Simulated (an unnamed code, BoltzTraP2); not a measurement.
# Rb3SeBr (invented, antiperovskite type): band edges, effective masses and transport

Aim: where do the bands of Rb3SeBr (invented, antiperovskite type) have their extrema, how heavy are electrons and holes, and what Seebeck coefficient follows?

Program: the unnamed code. Level of theory: DFT PBEsol, scalar-relativistic, plane waves, PAW. Results are calculated unless marked as measured.

## Step 1: The structure

The structure is cubic, space group Pm-3m (No. 221). Conventional cell: a = 7.000 Å, b = 7.000 Å, c = 7.000 Å, α = 90.00°, β = 90.00°, γ = 90.00°. Se has 6 Rb at 3.50 Å nearest. Nearest to Rb lie 2 Se at 3.50 Å. Farther neighbours and most contacts between anions are not listed.

## Step 2: A first look on a coarse mesh

A coarse mesh with broad smearing shows cheaply whether there is a gap and how far the cell is from rest. The later settings follow from it.

File input.yaml:

```yaml
crystal:
  lattice:
    - [7.0, 0.0, 0.0]
    - [0.0, 7.0, 0.0]
    - [0.0, 0.0, 7.0]
  atoms:
    - { symbol: Br, position: [0.0, 0.0, 0.0] }
    - { symbol: Se, position: [0.5, 0.5, 0.5] }
    - { symbol: Rb, position: [0.5, 0.5, 0.0] }
    - { symbol: Rb, position: [0.5, 0.0, 0.5] }
    - { symbol: Rb, position: [0.0, 0.5, 0.5] }
kpoints:
  mp_grid: { grid: [4, 4, 4] }
hamiltonian:
  xc: pbesol
scf:
  occupations: { method: gaussian, width: 0.1 }
output:
  forces: true
  stress: true
  eigenvalues: true
```

Started as:

```sh
$ dft run input.yaml --threads 4 --pin off --max-ram 9216MiB --backend cpu --events-out ev --progress --plain --runs-dir out
```

Numbers of over 12 decimals in the logs are rounded to 6 here.

Log:

```text
Engine: dft, x86_64-unknown-linux-gnu
Pseudopotentials: kind: paw
Pseudopotential: Br, paw, valence charge 7, recommended cutoff 420 eV (normal), Br.paw
Pseudopotential: Se, paw, valence charge 16, recommended cutoff 420 eV (normal), Se.paw
Pseudopotential: Rb, paw, valence charge 9, recommended cutoff 420 eV (normal), Rb.paw
Functional definition: PBEsol
  exchange = pbesol_x
  correlation = pbesol_c
Crystal: 5 atoms, lattice volume = 343.000 Å³
Basis set: ecut = 420 eV, 6667 PW (Γ), exchange–correlation on 96×96×96 points (8 copies of the dense FFT grid, shifted against one another)
Bands: 30, of which v1, the nominal top of the filled ones, is band 25 counted from 1 (24 counted from 0)
Symmetry: 48 space group operations
Space group: Pm-3m (ITA 221), of the structure as read, at distance tolerance 7.0e-5 Å
k-points: 10 of 64
Non-local potential: Br, projectors of the file, l = 0: 2, l = 1: 2, l = 2: 2
Non-local potential: Se, projectors of the file, l = 0: 2, l = 1: 2, l = 2: 3, l = 3: 1
Non-local potential: Rb, projectors of the file, l = 0: 3, l = 1: 2, l = 2: 2
PAW form: soft (Blöchl's): semilocal exchange-correlation on the pseudo side does not see the compensation charge
PAW frozen core: Br, regenerated for the run's functional, and the local potential with it (the file was generated under x = pbe(κ = 0.804, μ = 0.219515), c = pbe(β = 0.066725))
PAW frozen core: Se, regenerated for the run's functional, and the local potential with it (the file was generated under x = pbe(κ = 0.804, μ = 0.219515), c = pbe(β = 0.066725))
PAW frozen core: Rb, regenerated for the run's functional, and the local potential with it (the file was generated under x = pbe(κ = 0.804, μ = 0.219515), c = pbe(β = 0.066725))
PAW one-centre angular grid: Br, 110 points (default); XC on 64 Gauss nodes
PAW one-centre angular grid: Se, 590 points (default); XC on 64 Gauss nodes
PAW one-centre angular grid: Rb, 110 points (default); XC on 64 Gauss nodes
Initial density: superposition of atomic densities (neutral atoms: chi_scale 0, normalization atom), corrected by the library's trained network
Initial wavefunctions: pseudopotential atomic-orbital guess
Functional: x = pbesol(κ = 0.804, μ = 0.123457), c = pbesol(β = 0.046)
SCF iter   1: F=—  HF=-17816.830008 eV  |F-HF|=—  |Δ(HF+E_count)|=         —  Δρ=1.28e-3  dr2=1.36e-2  ethr=1.77e-3  ⟨swp⟩=8.8  Hψ=1338  notcnv=0
preconditioner: auto → Resta (q_TF=auto, 1.979 Å⁻¹)  ε∞=2.1  [insulator: Δε(μ)=1.532 eV  Ē_g=11.235 eV  σ=0.100 eV  W_gap=1.00  n_scr=32 (ndim 8)  ℏωp=11.7 eV  f_vac=0.351  D(μ)=0.00/eV (n_scr^D=0)  ε∞_Penn≈2.1]
SCF iter   2: F=—  HF=-17816.830372 eV  |F-HF|=—  |Δ(HF+E_count)|=   3.64e-4  Δρ=5.15e-4  dr2=1.50e-3  ethr=2.73e-5  ⟨swp⟩=2.1  Hψ=524  notcnv=0  defer=1
SCF iter   3: F=—  HF=-17816.831075 eV  |F-HF|=—  |Δ(HF+E_count)|=   7.03e-4  Δρ=2.60e-4  dr2=4.93e-4  ethr=2.99e-6  ⟨swp⟩=2.0  Hψ=540  notcnv=0
automatic band count: iteration 3 solves 29 bands in place of 30: the levels show a gap, and the empty bands left out lie too high to hold charge; the band table lists the bands solved (type scf.n_extra_bands for more)
SCF iter   4: F=—  HF=-17816.831453 eV  |F-HF|=—  |Δ(HF+E_count)|=   3.79e-4  Δρ=7.72e-5  dr2=5.06e-5  ethr=9.85e-7  ⟨swp⟩=2.0  Hψ=460  notcnv=0
SCF iter   5: F=—  HF=-17816.831646 eV  |F-HF|=—  |Δ(HF+E_count)|=   1.93e-4  Δρ=2.51e-5  dr2=3.01e-6  ethr=1.01e-7  ⟨swp⟩=2.0  Hψ=540  notcnv=0
SCF iter   6: F=—  HF=-17816.831651 eV  |F-HF|=—  |Δ(HF+E_count)|=   4.67e-6  Δρ=5.35e-6  dr2=1.24e-7  ethr=6.03e-9  ⟨swp⟩=2.0  Hψ=460  notcnv=0
SCF iter   7: F=-17816.831651 eV  HF=-17816.831651 eV  |F-HF|=3.63e-8  |Δ(HF+E_count)|=   6.60e-8  Δρ=1.50e-6  dr2=1.34e-8  ethr=2.00e-10  ⟨swp⟩=7.3  Hψ=1273  notcnv=0
SCF 1 converged in 7 iterations: F = -17816.831651 eV  dr2 = 1.34e-8
  greatest PAW one-centre occupation: 1.000 electrons in one spin orbital (limit 2), on the Se atom at site 1 (counted from 0), in its partial waves of l = 2
SCF converged after 7 iterations
Free energy (F): -17816.831651 eV
Harris-Foulkes:  -17816.831651 eV  (|F-HF|=3.63e-8)
Internal energy: -17816.831651 eV  (E = F + TS)
E sigma→0 (E₀):  -17816.831651 eV
Fermi energy:    1.289062 eV
--- Per-component energies (eV) ---
  E_band       = -841.225096
  E_kinetic    = 826.184801
  E_local      = -6306.561239  (includes V_loc(G=0)·N_el)
  E_nonlocal   = 0.795757
  E_hartree    = 2577.411071
  E_xc         = -750.881162
  E_vxc        = -608.251755  (∫ρ·V_xc dr)
  E_paw        = -11778.349520  (= ΣΔE_a)
  E_vpaw       = 91.788869  (= ΣTr[D̂ρ^β])
  E_aug_tail   = -0.000587  (compensation charges beyond the density's cutoff)
  E_ewald      = -2386.902505
  E_core_change = 1.471733  (= ΣΔE_core)
  E_smearing   = -0.000000  (= −TS)
  E_closure    = -0.000000  (closes the sum)
  Σ components = -17816.831651   (vs F -17816.831651, Δ=0.00e0)
--- Forces (eV/Å), atoms counted from 1 ---
  atom   1  Br    -0.00000000     0.00000000     0.00000000
  atom   2  Se     0.00000000    -0.00000000     0.00000000
  atom   3  Rb    -0.00000000    -0.00000000    -0.00000000
  atom   4  Rb    -0.00000000    -0.00000000    -0.00000000
  atom   5  Rb     0.00000000    -0.00000000    -0.00000000
  max |Σ_I F_I| component: 2.21e-29 eV/Å
--- Stress (GPa, compression-positive) ---
       -1.470258       0.000000       0.000000
        0.000000      -1.470258       0.000000
       -0.000000       0.000000      -1.470258
  P = ⅓ Tr σ = -1.4703 GPa (-14.703 kbar)
--- Band table (eV; the first three rows and the last of 10) ---
  k-point 0: bands = [... 21 lower, -0.6631, 0.5750, 0.5750, 0.5750, 1.9945, 4.0503, 4.0503, 4.7643]
  k-point 1: bands = [... 21 lower, -0.6632, 0.2855, 0.5515, 0.5515, 2.3743, 3.9584, 4.3061, 4.8694]
  k-point 2: bands = [... 21 lower, -0.6632, 0.0486, 0.5286, 0.5286, 3.1241, 3.2632, 4.8207, 5.0127]
  k-point 9: bands = [... 21 lower, -0.6970, -0.0034, -0.0034, -0.0034, 4.4216, 4.4351, 4.4351, 4.4351]
```

Wall time 3.4 s (4 threads of Intel Xeon Platinum 8488C (Sapphire Rapids), shared host); peak memory 0.7 GiB; 8.2 s of CPU time.

Numbers from this step:

```yaml
free_energy: -17816.8317 eV
pressure: -1.470 GPa
energy_per_atom: -3563.3663 eV
volume_per_atom: 68.60 Å³
vbm_k: 0, 0, 0
cbm_k: 0, 0, 0
gap_on_the_ground_state_mesh: 1.419 eV
direct_gap_on_the_ground_state_mesh: 1.419 eV
```

The cell starts stretched (-1.5 GPa), and the mesh shows a gap of 1.42 eV.

## Step 3: Relaxation

Gaps and masses hang on the geometry, which is therefore relaxed at this level first.

Changes to input.yaml since step 2:

```diff
@@ -16,3 +16,3 @@
 scf:
-  occupations: { method: gaussian, width: 0.1 }
+  occupations: { method: gaussian, width: 0.02 }
 output:
@@ -21 +21,6 @@
   eigenvalues: true
+relax:
+  adjacent_minimum: "off"
+  f_tol: 0.005
+  max_steps: 80
+  cell: { stress_tol: 0.05 }
```

Log:

```text
[...]
Crystal: 5 atoms, lattice volume = 343.000 Å³
Basis set: ecut = 420 eV, 6667 PW (Γ), exchange–correlation on 96×96×96 points (8 copies of the dense FFT grid, shifted against one another)
Bands: 30, of which v1, the nominal top of the filled ones, is band 25 counted from 1 (24 counted from 0)
Symmetry: 48 space group operations
[...]
k-points: 10 of 64
[...]
SCF iter   1: F=—  HF=-17816.830012 eV  |F-HF|=—  |Δ(HF+E_count)|=         —  Δρ=1.28e-3  dr2=1.36e-2  ethr=1.77e-3  ⟨swp⟩=9.6  Hψ=1406  notcnv=0
[...]
SCF iter   7: F=-17816.831651 eV  HF=-17816.831651 eV  |F-HF|=3.67e-8  |Δ(HF+E_count)|=   6.55e-8  Δρ=1.51e-6  dr2=1.35e-8  ethr=2.00e-10  ⟨swp⟩=11.2  Hψ=1387  notcnv=0
SCF 1 converged in 7 iterations: F = -17816.831651 eV  dr2 = 1.35e-8
[...]
relax step   1: F+E_penalty+E_count = -17816.83165123 eV  Δ(F+E_penalty+E_count) = +0.000e0 eV  max|allowed force component| = 1.659e-29 eV/Å  Δτ_max = 0.0000 Å  P = -1.470 GPa  Ω = 343.000 Å³  (7 SCF iters, dr2 threshold 1.00e-7 eV, accepted)
Crystal: 5 atoms, lattice volume = 327.196 Å³
Basis set: ecut = 420 eV, 6403 PW (Γ), exchange–correlation on 96×96×96 points (8 copies of the dense FFT grid, shifted against one another)
[...]
iter 1 solved again at ethr=2.77e-5 eV; its pass at ethr=3.10e-3 eV (dr2=1.39e-2 eV) is discarded
[...]
SCF iter   6: F=-17816.970920 eV  HF=-17816.970919 eV  |F-HF|=1.05e-6  |Δ(HF+E_count)|=   1.45e-5  Δρ=7.48e-6  dr2=3.37e-7  ethr=1.00e-9  ⟨swp⟩=6.4  Hψ=1649  notcnv=0
SCF 2 converged in 6 iterations: F = -17816.970920 eV  dr2 = 3.37e-7
relax step   2: F+E_penalty+E_count = -17816.97091966 eV  Δ(F+E_penalty+E_count) = -1.393e-1 eV  max|allowed force component| = 1.867e-30 eV/Å  Δτ_max = 0.0000 Å  P = -1.339 GPa  Ω = 327.196 Å³  energy of the carried Pulay correction = +2.704e-4 eV  (6 SCF iters, dr2 threshold 5.00e-7 eV, accepted)
Crystal: 5 atoms, lattice volume = 280.953 Å³
Basis set: ecut = 420 eV, 5449 PW (Γ), exchange–correlation on 96×96×96 points (8 copies of the dense FFT grid, shifted against one another)
[...]
SCF iter   7: F=-17817.262668 eV  HF=-17817.262667 eV  |F-HF|=1.43e-6  |Δ(HF+E_count)|=   1.04e-5  Δρ=7.20e-6  dr2=3.27e-7  ethr=1.00e-9  ⟨swp⟩=11.4  Hψ=1671  notcnv=0
SCF 3 converged in 7 iterations: F = -17817.262668 eV  dr2 = 3.27e-7
relax step   3: F+E_penalty+E_count = -17817.26266811 eV  Δ(F+E_penalty+E_count) = -2.917e-1 eV  max|allowed force component| = 1.425e-29 eV/Å  Δτ_max = 0.0000 Å  P = -0.546 GPa  Ω = 280.953 Å³  energy of the carried Pulay correction = +1.141e-3 eV  (7 SCF iters, dr2 threshold 5.00e-7 eV, accepted)
[...]
relax step   4: F+E_penalty+E_count = -17817.28575655 eV  Δ(F+E_penalty+E_count) = -2.309e-2 eV  max|allowed force component| = 2.643e-30 eV/Å  Δτ_max = 0.0000 Å  P = +0.331 GPa  Ω = 256.124 Å³  energy of the carried Pulay correction = +1.664e-3 eV  (7 SCF iters, dr2 threshold 5.00e-7 eV, accepted)
[...]
relax step   5: F+E_penalty+E_count = -17817.29341536 eV  Δ(F+E_penalty+E_count) = -7.659e-3 eV  max|allowed force component| = 9.052e-30 eV/Å  Δτ_max = 0.0000 Å  P = -0.035 GPa  Ω = 264.954 Å³  energy of the carried Pulay correction = +1.473e-3 eV  (6 SCF iters, dr2 threshold 2.73e-7 eV, accepted)
Basis set: ecut = 420 eV, 5185 PW (Γ), exchange–correlation on 90×90×90 points (8 copies of the dense FFT grid, shifted against one another)
[...]
SCF iter   7: F=-17817.292145 eV  HF=-17817.292145 eV  |F-HF|=3.64e-12  |Δ(HF+E_count)|=  8.37e-11  Δρ=3.47e-8  dr2=1.94e-12  ethr=1.00e-12  ⟨swp⟩=4.9  Hψ=1013  notcnv=0
SCF 6 converged in 7 iterations: F = -17817.292145 eV  dr2 = 1.94e-12
relax step   6: F+E_penalty+E_count = -17817.29214538 eV  Δ(F+E_penalty+E_count) = +1.270e-3 eV  max|allowed force component| = 4.036e-30 eV/Å  Δτ_max = 0.0000 Å  P = -0.036 GPa  Ω = 264.954 Å³  stress off target by 3.63e-2 GPa  SCF on the basis re-selected at this cell (its energy is not comparable with the rows above)  (7 SCF iters)
basis re-selected at this cell: Δ(F+E_penalty+E_count) = +1.270e-3 eV, ΔP = -0.002 GPa vs the last step (what re-selecting the basis moved, of the pressure what is left beyond the Pulay correction that the steps carried, after the strain that the cell walked since its last selection, with what the two solves' SCF thresholds leave and, on support functions, any second-order correction that the steps lacked; it is no measure of the basis error at this ecutwfc). The dense FFT grid was sized anew with the basis: this SCF ran on 45×45×45 points, the steps before it on 48×48×48, so part of this shift can come from that change (see relax.cell in the input reference). [rest of the remark cut]
SCF converged after 7 iterations
Free energy (F): -17817.292145 eV
[...]
Internal energy: -17817.292145 eV  (E = F + TS)
E sigma→0 (E₀):  -17817.292145 eV
Fermi energy:    2.633242 eV
[...]
--- Stress (GPa, compression-positive) ---
       -0.036254      -0.000000       0.000000
       -0.000000      -0.036254      -0.000000
        0.000000      -0.000000      -0.036254
  P = ⅓ Tr σ = -0.0363 GPa (-0.363 kbar)
--- Band table (eV; the first three rows and the last of 10) ---
  k-point 0: bands = [... 21 lower, 0.1823, 1.9569, 1.9569, 1.9569, 3.3093, 5.3665, 5.3665, 5.9724, ... 1 higher]
  k-point 1: bands = [... 21 lower, 0.1774, 1.4719, 1.9086, 1.9086, 3.7912, 5.4366, 5.6705, 6.1044, ... 1 higher]
  k-point 2: bands = [... 21 lower, 0.1725, 1.0797, 1.8629, 1.8629, 4.6803, 4.8557, 6.1890, 6.2884, ... 1 higher]
  k-point 9: bands = [... 21 lower, 0.1273, 0.9503, 0.9503, 0.9503, 5.7533, 6.0452, 6.0452, 6.0452, ... 1 higher]
--- Relaxed structure (5 steps of the walk, 5 accepted, 1 SCFs on fresh bases) ---
  F+E_penalty+E_count = -17817.29214538 eV   max|allowed force component| = 4.036e-30 eV/Å   (the final SCF, on the basis selected at the relaxed cell)
  cell:  # Å, volume = 264.9544 Å³
    - [6.422790, 0, 0]
    - [0, 6.422790, 0]
    - [0, 0, 6.422790]
  atoms:
    - { symbol: Br, position: [0, 0, 0] }
    - { symbol: Se, position: [0.5, 0.5, 0.5] }
    - { symbol: Rb, position: [0.5, 0.5, 0] }
    - { symbol: Rb, position: [0.5, 0, 0.5] }
    - { symbol: Rb, position: [0, 0.5, 0.5] }
```

Elapsed: 14 s, on 4 threads; peak memory 0.73 GiB; 49 s of CPU time.

Relaxation path:

```csv
step,energy less that of the first step (eV),largest force component (eV/Å),pressure (GPa),volume (Å³)
1,0.0000,0.0000,-1.47,343.00
2,-0.1393,0.0000,-1.34,327.20
3,-0.4310,0.0000,-0.55,280.95
4,-0.4541,0.0000,0.33,256.12
5,-0.4618,0.0000,-0.03,264.95
6*,-0.4605,0.0000,-0.04,264.95
```

Relaxation steps marked * repeat the geometry before them on a plane-wave basis chosen anew for their cell, so energy and pressure can jump there.

Forces are held to the 48 operations that the run works with; a distortion that breaks them can't arise in this run.

```csv
"conventional cell, symmetrised",before,after,change
a (Å),7.000,6.423,-8.2 %
b (Å),7.000,6.423,-8.2 %
c (Å),7.000,6.423,-8.2 %
volume (Å³/atom),68.60,52.99,-22.8 %
```

The relaxed structure:

```cif
data_structure
_symmetry_space_group_name_H-M 'P 1'
_symmetry_Int_Tables_number 1
_cell_length_a 6.4228
_cell_length_b 6.4228
_cell_length_c 6.4228
_cell_angle_alpha 90.000
_cell_angle_beta 90.000
_cell_angle_gamma 90.000
_cell_volume 264.95
loop_
_atom_site_label
_atom_site_type_symbol
_atom_site_fract_x
_atom_site_fract_y
_atom_site_fract_z
_atom_site_occupancy
Br1 Br 0.00000 0.00000 0.00000 1
Se2 Se 0.50000 0.50000 0.50000 1
Rb3 Rb 0.50000 0.50000 0.00000 1
Rb4 Rb 0.50000 0.00000 0.50000 1
Rb5 Rb 0.00000 0.50000 0.50000 1
```

This step gave:

* free energy: -17817.2921 eV
* pressure: -0.03625 GPa
* energy per atom: -3563.4584 eV
* volume per atom: 52.99 Å³
* gap on the ground-state mesh: 1.352 eV
* direct gap on the ground-state mesh: 1.352 eV

The relaxation ends with a pressure of -0.04 GPa.

## Step 4: Relaxation

This relaxation starts from the cell in which the run before ended, with a plane-wave basis chosen for that cell.

Changes to input.yaml since step 3:

```diff
@@ -2,5 +2,5 @@
   lattice:
-    - [7.0, 0.0, 0.0]
-    - [0.0, 7.0, 0.0]
-    - [0.0, 0.0, 7.0]
+    - [6.4227897347, 0.0, 0.0]
+    - [0.0, 6.4227897347, 0.0]
+    - [0.0, 0.0, 6.4227897347]
   atoms:
```

Log:

```text
[...]
Crystal: 5 atoms, lattice volume = 264.954 Å³
Basis set: ecut = 420 eV, 5185 PW (Γ), exchange–correlation on 90×90×90 points (8 copies of the dense FFT grid, shifted against one another)
Bands: 30, of which v1, the nominal top of the filled ones, is band 25 counted from 1 (24 counted from 0)
Symmetry: 48 space group operations
[...]
k-points: 10 of 64
[...]
cell:  # Å, volume = 264.9544 Å³
    - [6.4227897347, 0.0, 0.0]
    - [0.0, 6.4227897347, 0.0]
    - [0.0, 0.0, 6.4227897347]
  atoms:
    - { symbol: Br, position: [0.0, 0.0, 0.0] }
    - { symbol: Se, position: [0.500000, 0.500000, 0.500000] }
    - { symbol: Rb, position: [0.500000, 0.500000, 0.0] }
    - { symbol: Rb, position: [0.500000, 0.0, 0.500000] }
    - { symbol: Rb, position: [0.0, 0.500000, 0.500000] }
[key lines of the parts left out:]
SCF converged after 5 iterations
Free energy (F): -17817.292145 eV
Fermi energy:    2.633241 eV
P = ⅓ Tr σ = -0.0363 GPa (-0.363 kbar)
```

Run time: 4.2 s. Hardware: 4 threads; peak memory 0.65 GiB; 14 s of CPU time.

Little changed from the start: no atom moved by 0.005 Å and no cell edge by 0.1 %.

## Step 5: Tight relaxation

The runs that follow take small differences, which need a base closer to rest than an ordinary relaxation gives.

Changes to input.yaml since step 4:

```diff
@@ -16,3 +16,3 @@
 scf:
-  occupations: { method: gaussian, width: 0.02 }
+  occupations: { method: fixed }
 output:
@@ -23,4 +23,4 @@
   adjacent_minimum: "off"
-  f_tol: 0.005
-  max_steps: 80
-  cell: { stress_tol: 0.05 }
+  f_tol: 0.001
+  max_steps: 60
+  cell: { stress_tol: 0.01 }
```

Log:

```text
[...]
Crystal: 5 atoms, lattice volume = 264.954 Å³
Basis set: ecut = 420 eV, 5185 PW (Γ), exchange–correlation on 90×90×90 points (8 copies of the dense FFT grid, shifted against one another)
Bands: 30, of which v1, the nominal top of the filled ones, is band 25 counted from 1 (24 counted from 0)
Symmetry: 48 space group operations
[...]
k-points: 10 of 64
[...]
--- Relaxed structure (3 steps of the walk, 3 accepted, 1 SCFs on fresh bases) ---
[...]
cell:  # Å, volume = 263.9919 Å³
    - [6.415003, 0, 0]
    - [0, 6.415003, 0.0]
    - [0, 0.0, 6.415003]
  atoms:
    - { symbol: Br, position: [0, 0, 0] }
    - { symbol: Se, position: [0.5, 0.5, 0.5] }
    - { symbol: Rb, position: [0.5, 0.5, 0] }
    - { symbol: Rb, position: [0.5, 0, 0.5] }
    - { symbol: Rb, position: [0, 0.5, 0.5] }
[key lines of the parts left out:]
SCF converged after 6 iterations
Free energy (F): -17817.292259 eV
Fermi energy:    1.980922 eV
P = ⅓ Tr σ = 0.0003 GPa (0.003 kbar)
```

Elapsed: 7.9 s, on 4 threads; peak memory 0.66 GiB; 27 s of CPU time.

Relaxation path:

```csv
step,energy less that of the first step (eV),largest force component (eV/Å),pressure (GPa),volume (Å³)
1,0.0000,0.0000,-0.04,264.95
2,-0.0001,0.0000,-0.03,264.67
3,-0.0001,0.0000,0.00,263.99
4*,-0.0001,0.0000,0.00,263.99
```

Relaxation steps marked * repeat the geometry before them on a plane-wave basis chosen anew for their cell, so energy and pressure can jump there.

The run keeps the 48 symmetry operations that it works with, so distortions that break them were not tested.

```csv
"conventional cell, symmetrised",before,after,change
a (Å),6.423,6.415,-0.1 %
b (Å),6.423,6.415,-0.1 %
c (Å),6.423,6.415,-0.1 %
volume (Å³/atom),52.99,52.80,-0.4 %
```

Final coordinates:

```cif
data_structure
_symmetry_space_group_name_H-M 'P 1'
_symmetry_Int_Tables_number 1
_cell_length_a 6.4150
_cell_length_b 6.4150
_cell_length_c 6.4150
_cell_angle_alpha 90.000
_cell_angle_beta 90.000
_cell_angle_gamma 90.000
_cell_volume 263.99
loop_
_atom_site_label
_atom_site_type_symbol
_atom_site_fract_x
_atom_site_fract_y
_atom_site_fract_z
_atom_site_occupancy
Br1 Br 0.00000 0.00000 0.00000 1
Se2 Se 0.50000 0.50000 0.50000 1
Rb3 Rb 0.50000 0.50000 0.00000 1
Rb4 Rb 0.50000 0.00000 0.50000 1
Rb5 Rb 0.00000 0.50000 0.50000 1
```

Numbers from this step:

| Property | Result |
| --- | --- |
| free energy | -17817.2923 eV |
| pressure | 2.72e-4 GPa |
| energy per atom | -3563.4585 eV |
| volume per atom | 52.80 Å³ |
| gap on the ground-state mesh | 1.350 eV |
| direct gap on the ground-state mesh | 1.350 eV |

The cell shrank by 0.4 % in volume.

[end of part 1 of 3]

[Launcher and loader lines and one remark on files are left out of these logs.]

[Logs are printed without paths, hosts, clocks, repeated set-up lines and the standing remarks that a program may print on its own settings, such as how far it seeks lower states.]

[Hosts, paths, dates, database ids (printed as entryN), source tags and the programs' standing remarks are cut or masked in the printed files.]
